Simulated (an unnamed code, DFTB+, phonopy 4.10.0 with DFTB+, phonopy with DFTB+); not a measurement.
# GeCl2 (P-6m2): a ladder of cost for phonons, part 3 of 4

Wanted: phonons of GeCl2 (P-6m2) from tight binding beside DFT, with their cost.

unnamed code; DFT PBEsol, scalar-relativistic, plane waves, PAW (first level; the others are named where they enter).

So far, highest frequency (cm⁻¹): step 6 (linear response in the unnamed code) 285.

The structure was built from a prototype and need not be the compound's stable phase.

### 9. Force constants by phonopy, DFTB+ GFN1-xTB

Level of this step: GFN1-xTB tight binding, periodic (phonopy 4.10.0 with DFTB+).

Forces over shifts give the constants, symmetry fills in the rest, and the drift of the forces is removed so that the acoustic modes vanish at Γ. Only wavevectors that fit the supercell are exact.

File phonons.py:

```python
import numpy as np
import phonopy

ph = phonopy.load('phonopy_disp.yaml', produce_fc=False, is_nac=False)
f = np.load('forces.npy')
ph.forces = f - f.mean(axis=1, keepdims=True)
ph.produce_force_constants()
ph.symmetrize_force_constants()
ph.run_mesh([3, 3, 2], is_gamma_center=True)
m = ph.get_mesh_dict()
for q, w, x in zip(m['qpoints'], m['weights'], m['frequencies']):
    print('q', np.round(q, 4), 'weight', w, 'THz', np.round(x, 3))
ph.run_mesh([15, 15, 15], is_gamma_center=True)
ph.run_thermal_properties(temperatures=[100, 300], cutoff_frequency=0.05)
for t, F, S, C in zip(*ph.thermal_properties.thermal_properties):
    print(f'T {t:.0f} K  F {F:.3f} kJ/mol  S {S:.3f} J/K/mol  Cv {C:.3f} J/K/mol')
```

Started as:

```console
> python phonons.py
```

Log:

```text
<dir> DeprecationWarning: get_mesh_dict() is deprecated. Use the mesh property to access the Mesh result object; its qpoints, weights, frequencies, eigenvectors, and group_velocities attributes replace the dict keys.
  m = ph.get_mesh_dict()
q [0. 0. 0.] weight 1 THz [-3.207 -3.207 -0.     0.     0.     2.466  4.404  4.404  7.689]
q [0.3333 0.     0.    ] weight 6 THz [-5.686 -4.191  1.361  1.386  2.055  4.02   4.624  6.102  6.794]
q [0.3333 0.3333 0.    ] weight 2 THz [-6.518 -4.679  1.647  2.061  2.424  2.808  5.123  6.174  6.208]
q [ 0.   0.  -0.5] weight 1 THz [-3.204 -3.204 -0.469  0.077  0.077  4.402  4.402  6.795  7.689]
q [ 0.3333  0.     -0.5   ] weight 6 THz [-5.522 -4.189  1.378  1.439  1.819  3.118  4.623  6.371  6.756]
q [ 0.3333  0.3333 -0.5   ] weight 2 THz [-6.517 -4.686  1.743  2.018  2.451  2.802  5.137  6.189  6.206]
T 100 K  F 3.069 kJ/mol  S 41.543 J/K/mol  Cv 40.433 J/K/mol
T 300 K  F -11.248 kJ/mol  S 94.218 J/K/mol  Cv 52.442 J/K/mol
```

Worked out from the results:

| Property | Result |
| --- | --- |
| share of modes beyond 3i cm⁻¹ on the dense interpolated mesh | 0.2614 |
| lowest frequency on the path | -217.4 cm⁻¹ |
| highest optical zone-centre mode (no LO-TO term) | 256.5 cm⁻¹ |
| lowest optical zone-centre mode | -107.0 cm⁻¹ |
| lowest mode on the q mesh (acoustic ones at the zone centre apart) | -217.4 cm⁻¹ |

No LO-TO term; unit eigenvectors of the mass-weighted matrix. Modes at Γ, with each element's share of the kinetic energy (negative means imaginary):

```
mode  frequency (cm⁻¹)  Ge %  Cl %
   1            -107.0    49    51
   2            -107.0    49    51
   3               0.0    51    49
   4               0.0    51    49
   5               0.0    51    49
   6              82.3    49    51
   7             146.9     0   100
   8             146.9     0   100
   9             256.5     0   100
```

Displacements in mode 2 (-107.0 cm⁻¹), the largest set to 1:
```
Ge1  0.98 -0.56  0.00
Cl2 -1.00  0.57  0.00
Cl3 -1.00  0.57  0.00
```

Displacements in mode 9 (256.5 cm⁻¹), the largest set to 1:
```
Ge1  0.00  0.00  0.00
Cl2  0.00  0.00  1.00
Cl3  0.00  0.00 -1.00
```

Frequencies (cm⁻¹) at each irreducible wavevector; negative means imaginary. Frequencies by wavevector:

```
     q (fractions)  star  mode 1  mode 2  mode 3  mode 4  mode 5  mode 6  mode 7  mode 8  mode 9
             0 0 0     1    -107    -107       0       0       0   82.26   146.9   146.9   256.5
        0.3333 0 0     6  -189.7  -139.8    45.4   46.22   68.55   134.1   154.2   203.5   226.6
   0.3333 0.3333 0     2  -217.4  -156.1   54.94   68.76   80.84   93.67   170.9   205.9   207.1
          0 0 -0.5     1  -106.9  -106.9  -15.64    2.57    2.57   146.8   146.8   226.6   256.5
     0.3333 0 -0.5     6  -184.2  -139.7   45.98      48   60.67     104   154.2   212.5   225.3
0.3333 0.3333 -0.5     2  -217.4  -156.3   58.15   67.32   81.77   93.45   171.3   206.4     207
```

Phonopy, no LO-TO term. The phonon branches at the labelled points (cm⁻¹):

```
    point  branch 1  branch 2  branch 3  branch 4  branch 5  branch 6  branch 7  branch 8  branch 9
        Γ      -107      -107         0         0         0        82       147       147       256
  halfway      -165      -122        28        29        44       120       152       200       231
        M      -207      -161        59        64        97       113       157       201       232
  halfway      -212      -156        53        58        94       104       165       204       220
        K      -217      -156        55        69        81        94       171       206       207
  halfway      -179      -123       -19        34        59       132       154       204       224
        Γ      -107      -107         0         0         0        82       147       147       256
  halfway      -107      -107       -20         2         2       147       147       160       264
        A      -107      -107       -16         3         3       147       147       227       256
  halfway      -143      -124        30        35        38        88       151       223       231
        L      -209      -156        58        61        75        99       157       198       227
  halfway      -213      -155        57        58        86        92       165       203       217
        H      -217      -156        58        67        82        94       171       206       207
  halfway      -167      -128       -27        43        63       100       154       220       225
        A      -107      -107       -16         3         3       147       147       227       256
jump to L      -209      -156        58        61        75        99       157       198       227
  halfway      -208      -158        58        63        90       104       157       200       230
        M      -207      -161        59        64        97       113       157       201       232
jump to H      -217      -156        58        67        82        94       171       206       207
  halfway      -217      -156        57        68        81        94       171       206       207
        K      -217      -156        55        69        81        94       171       206       207
```

The phonon branches as a text plot (rows in cm⁻¹):

```
    254 |**                  *********                 ***
    234 |  ********        **      *********         *********
    214 |          ********       *    ***  *********         ***
    194 |  *********      ****            ****            ****
    174 | *        ******                     *****           ***
    154 |**********      *********************     ***********
    134 |    ***         **
    114 |       ****   **  *    *   *   **        ***   *  ***
     94 |   *   *********   *          *  *********  *    *******
     74 |  *  ** *   *   *     *     **  ***** **  **     * *****
     53 |*   *************** **         ****************  *******
     33 |   **          * ***        ***          *  ***
     13 |****            *  ***     * *            *    *
     -7 |***                 *********                 ***
    -27 |                 ****   **                 ** *
    -47 | *                                           *
    -67 |                            *                 *
    -87 | *                         *                 * *
   -107 |****              ************               ****
   -127 |  * *            *           **            **
   -147 |   * **   *******  *          ************* *    *   ***
   -167 |       ***        *                               ***
   -187 |    **           *             **          *
   -207 |      ***********                **********      *******
         Γ       M    K        Γ   A       L    H       A|L M|H K
```

The phonon density of states has structure finer than the step of the table below, so its rows give means over 10 cm⁻¹, whole bins alone (the curve runs from -227 to 282 cm⁻¹). Peaks (cm⁻¹: height): Cl -207.9: 0.0150, -153.4: 0.0273, 54.7: 0.0341, 93.1: 0.0178, 157.1: 0.0526, 205.2: 0.0693, 224.4: 0.0488; Ge -207.9: 0.0150, -153.4: 0.0131, -19.0: 0.00885, 54.7: 0.0458, 83.5: 0.0206.

Phonopy on the run's constants, 17x17x7 mesh, Gaussian sigma 3.6 cm-1. Phonon density of states against wavenumber; means over each step; values in 1/cm⁻¹/cell:

```
wavenumber (cm⁻¹)       Cl       Ge
             -220  0.00411  0.00387
             -210   0.0133   0.0132
             -200  0.00918  0.00888
             -190  0.00481  0.00424
             -180  0.00395  0.00316
             -170  0.00291  0.00211
             -160   0.0137  0.00696
             -150   0.0217   0.0103
             -140   0.0123  0.00567
             -130  0.00931  0.00419
             -120  0.00904  0.00437
             -110  0.00930  0.00579
             -100  0.00321  0.00242
              -90   7.0e-4   6.1e-4
              -80  0.00134  0.00121
              -70  0.00172  0.00120
              -60   5.5e-4   8.9e-4
              -50   6.2e-4   9.9e-4
              -40  0.00136  0.00160
              -30  0.00196  0.00448
              -20  0.00525  0.00812
              -10  0.00387  0.00533
                0  0.00213  0.00343
               10  0.00443  0.00774
               20  0.00684   0.0103
               30  0.00899   0.0148
               40   0.0126   0.0209
               50   0.0253   0.0349
               60   0.0235   0.0306
               70  0.00833   0.0110
               80   0.0129   0.0160
               90   0.0171   0.0148
              100   0.0165   0.0111
              110   0.0140  0.00983
              120   0.0101  0.00545
              130  0.00705  0.00310
              140  0.00547   5.4e-4
              150   0.0366   1.6e-5
              160   0.0436   6.9e-5
              170   0.0162   9.7e-5
              180  0.00232   1.8e-4
              190  0.00394   3.4e-4
              200   0.0372   9.3e-4
              210   0.0564  0.00135
              220   0.0436  0.00138
              230   0.0308   8.1e-4
              240  0.00951   1.8e-4
              250  0.00665   1.8e-4
              260  0.00321   1.2e-4
              270   2.6e-4   1.4e-5
```

The thermal lines of the log leave the imaginary modes out and are not taken as results.

The highest mode goes from 285 cm⁻¹ in the first level to 264 cm⁻¹ in the same cell, which was relaxed with PBEsol and not with GFN1-xTB.

### 10. Side by side: unnamed-code PBEsol and DFTB+ GFN1-xTB

Modes are matched by rank at each shared wavevector, so modes of unlike symmetry can be paired where their order differs.

Worked out from the results:

```yaml
root_mean_square_difference: 74.72 cm⁻¹
largest_difference: 189.3 cm⁻¹
```

The 12 of 51 modes that differ most. Frequencies side by side:

```
q (reciprocal lattice)  mode  unnamed PBEsol (cm⁻¹)  DFTB+ GFN1-xTB (cm⁻¹)
                 0 0 0     4                 82.32                   -107
                 0 0 0     5                 82.32                   -107
              0 0 -0.5     1                 -2.59                 -106.9
              0 0 -0.5     2                 -2.59                 -106.9
            0 0.3333 0     1                -43.62                 -189.7
            0 0.3333 0     2                  12.6                 -139.8
         0 0.3333 -0.5     1                -44.24                 -184.2
         0 0.3333 -0.5     2                 18.95                 -139.7
       0.3333 0.3333 0     1                -116.6                 -217.4
       0.3333 0.3333 0     2                -40.35                 -156.1
    0.3333 0.3333 -0.5     1                -116.3                 -217.4
    0.3333 0.3333 -0.5     2                -42.99                 -156.3
```

Differences on the mesh leave out the acoustic modes at Γ and count each listed wavevector once.

The largest difference on the solved modes is 189.3 cm⁻¹, 66 % of the first level's highest frequency, between 82 and 107i cm⁻¹ as paired by rank.

### 11. Relaxing the cell, DFTB+ GFN1-xTB

A level has its own equilibrium cell, which is sought here; levels that aren't relaxed below take the first one's cell. 

File relax.py:

```python
import os
import numpy as np
from ase.io import read, write
from ase.units import Rydberg
from ase.calculators.dftb import Dftb
from ase.constraints import FixSymmetry
from ase.optimize import BFGS
from ase.filters import FrechetCellFilter

def calculator(label):
    return Dftb(label=label, directory=label, kpts={'size': (6, 6, 4), 'gamma': True}, Hamiltonian_='xTB', Hamiltonian_Method='GFN1-xTB', Hamiltonian_SCCTolerance=1e-8, Hamiltonian_MaxSCCIterations=200, Hamiltonian_Filling='Fermi { Temperature [K] = 300 }', Hamiltonian_Mixer='Broyden { MixingParameter = 0.1 }')

atoms = read('POSCAR')
atoms.set_constraint(FixSymmetry(atoms))
atoms.calc = calculator('relax')
opt = BFGS(FrechetCellFilter(atoms), trajectory='relax.traj')
if not opt.run(fmax=0.002, steps=60):
    raise RuntimeError('relaxation not converged')
print('cell', atoms.cell.cellpar().round(4), 'volume per atom', round(atoms.get_volume() / len(atoms), 4))
atoms.set_constraint()
if not os.environ.get('OMPI_COMM_WORLD_RANK', '0').strip('0'):
    write('POSCAR_relaxed', atoms, format='vasp', direct=True, parallel=False)
```

File POSCAR:

```
Ge Cl
 1.0000000000000000
     3.7024191431519027    0.0000000000000000    0.0000000000000000
    -1.8512095715759513    3.2063890334273615    0.0000000000000000
     0.0000000000000000    0.0000000000000000    7.3641415332314724
 Ge  Cl 
   1   2
Direct
  0.0000000000000000 -0.0000000000000000 -0.0000000000000000
  0.3333333333333333  0.6666666666666666  0.2215512605207726
  0.3333333333333333  0.6666666666666666  0.7784487394792274
```

Started as:

```console
> OMP_NUM_THREADS=2 python relax.py
```

Log:

```text
[clock times left out]
Step          Energy          fmax
BFGS:    0     -278.806529        0.142235
BFGS:    1     -278.806914        0.140924
BFGS:    2     -278.840785        0.186512
[...]
BFGS:   15     -279.007439        0.008634
BFGS:   16     -279.007443        0.001665
cell [  3.6621   3.6621   6.4733  90.      90.     120.    ] volume per atom 25.061
```

The steps of the relaxation:

```
step  energy less that of the first step (eV)  largest force (eV/Å)  volume (Å³)
   1                                   0.0000                0.0539        87.42
   2                                  -0.0004                0.0553        87.38
   3                                  -0.0343                0.1995        83.45
   4                                  -0.1153                0.6131        79.69
   5                                   0.2026                0.7380        75.73
   6                                  -0.1341                0.5700        79.10
   7                                  -0.1465                0.4864        78.65
   8                                  -0.1463                0.0646        77.37
   9                                  -0.1642                0.2309        77.90
  10                                  -0.1741                0.2094        77.72
  11                                  -0.1967                0.0466        76.47
  12                                  -0.1984                0.0882        76.07
  13                                  -0.2002                0.0961        75.46
  14                                  -0.2008                0.0547        75.17
  15                                  -0.2009                0.0167        75.14
  16                                  -0.2009                0.0014        75.17
  17                                  -0.2009                0.0002        75.18
```

```
     cell as run  before  after   change
           a (Å)   3.702  3.662   -1.1 %
           b (Å)   3.702  3.662   -1.1 %
           c (Å)   7.364  6.473  -12.1 %
volume (Å³/atom)   29.14  25.06  -14.0 %
```

The atoms that moved most (Å, as changes of fractional coordinates times the final cell):

```
atom     dx     dy      dz  length
 Cl2  0.000  0.000   0.218   0.218
 Cl3  0.000  0.000  -0.218   0.218
```

The relaxed structure:

```xyz
3
Lattice="3.6621 0.0000 0.0000 -1.8311 3.1715 0.0000 0.0000 0.0000 6.4733" Properties=species:S:1:pos:R:3 pbc="T T T"
Ge    0.0000    0.0000    0.0000
Cl    0.0000    2.1143    1.6523
Cl    0.0000    2.1143    4.8210
```

Numbers from this step:

```yaml
volume_per_atom: 25.06 Å³
```

Its volume is 14.0 % below that of the first level.

### 12. Displaced cells, DFTB+ GFN1-xTB (own cell)

File forces.py:

```python
import os
import numpy as np
from ase.io import read, write
from ase.units import Rydberg
from ase.calculators.dftb import Dftb
from glob import glob

def calculator(label):
    return Dftb(label=label, directory=label, kpts={'size': (2, 2, 2), 'gamma': True}, Hamiltonian_='xTB', Hamiltonian_Method='GFN1-xTB', Hamiltonian_SCCTolerance=1e-8, Hamiltonian_MaxSCCIterations=200, Hamiltonian_Filling='Fermi { Temperature [K] = 300 }', Hamiltonian_Mixer='Broyden { MixingParameter = 0.1 }')

forces = []
for name in sorted(glob('POSCAR-*')):
    atoms = read(name, format='vasp')
    atoms.calc = calculator(name.replace('POSCAR', 'disp'))
    forces.append(atoms.get_forces())
    print(name, 'energy', round(atoms.get_potential_energy(), 6), 'eV  largest force', round(float(abs(forces[-1]).max()), 5), 'eV/A', flush=True)
np.save('forces.npy', np.array(forces))
```

File POSCAR:

```
Ge Cl
 1.0000000000000000
     3.6621146643356726    0.0000000000000000    0.0000000000000000
    -1.8310573071678364    3.1714843453199726    0.0000000000000000
     0.0000000000000000    0.0000000000000000    6.4733036000000004
 Ge  Cl 
   1   2
Direct
  0.0000000000000000  0.0000000000000000  0.0000000000000000
  0.3333333333333333  0.6666666666666666  0.2552544000000000
  0.3333333333333333  0.6666666666666666  0.7447456000000000
```

File displace.py:

```python
import phonopy
from phonopy.interface.calculator import read_crystal_structure, write_supercells_with_displacements
cell, info = read_crystal_structure('POSCAR', interface_mode='vasp')
ph = phonopy.Phonopy(cell, supercell_matrix=[3, 3, 2], primitive_matrix='P')
ph.generate_displacements(distance=0.02)
write_supercells_with_displacements('vasp', ph.supercell, ph.supercells_with_displacements)
ph.save('phonopy_disp.yaml')
print(len(ph.supercells_with_displacements), 'displaced supercells of', len(ph.supercell), 'atoms')
```

Started as:

```console
> python displace.py
> OMP_NUM_THREADS=2 python forces.py
```

Log:

```text
POSCAR-001 energy -5022.133755 eV  largest force 0.02232 eV/A
POSCAR-002 energy -5022.132843 eV  largest force 0.12661 eV/A
POSCAR-003 energy -5022.132716 eV  largest force 0.12591 eV/A
```

The largest force components lie between 0.022 and 0.13 eV/Å.

(Continued in part 4 of 4.)

[Host names and launcher messages were left out of these logs when they were recorded.]

[Logs are printed without paths, hosts, clocks, repeated set-up lines and the standing remarks that a program may print on its own settings, such as how far it seeks lower states.]

[Hosts, paths, dates, database ids (printed as entryN), source tags and the programs' standing remarks are cut or masked in the printed files.]
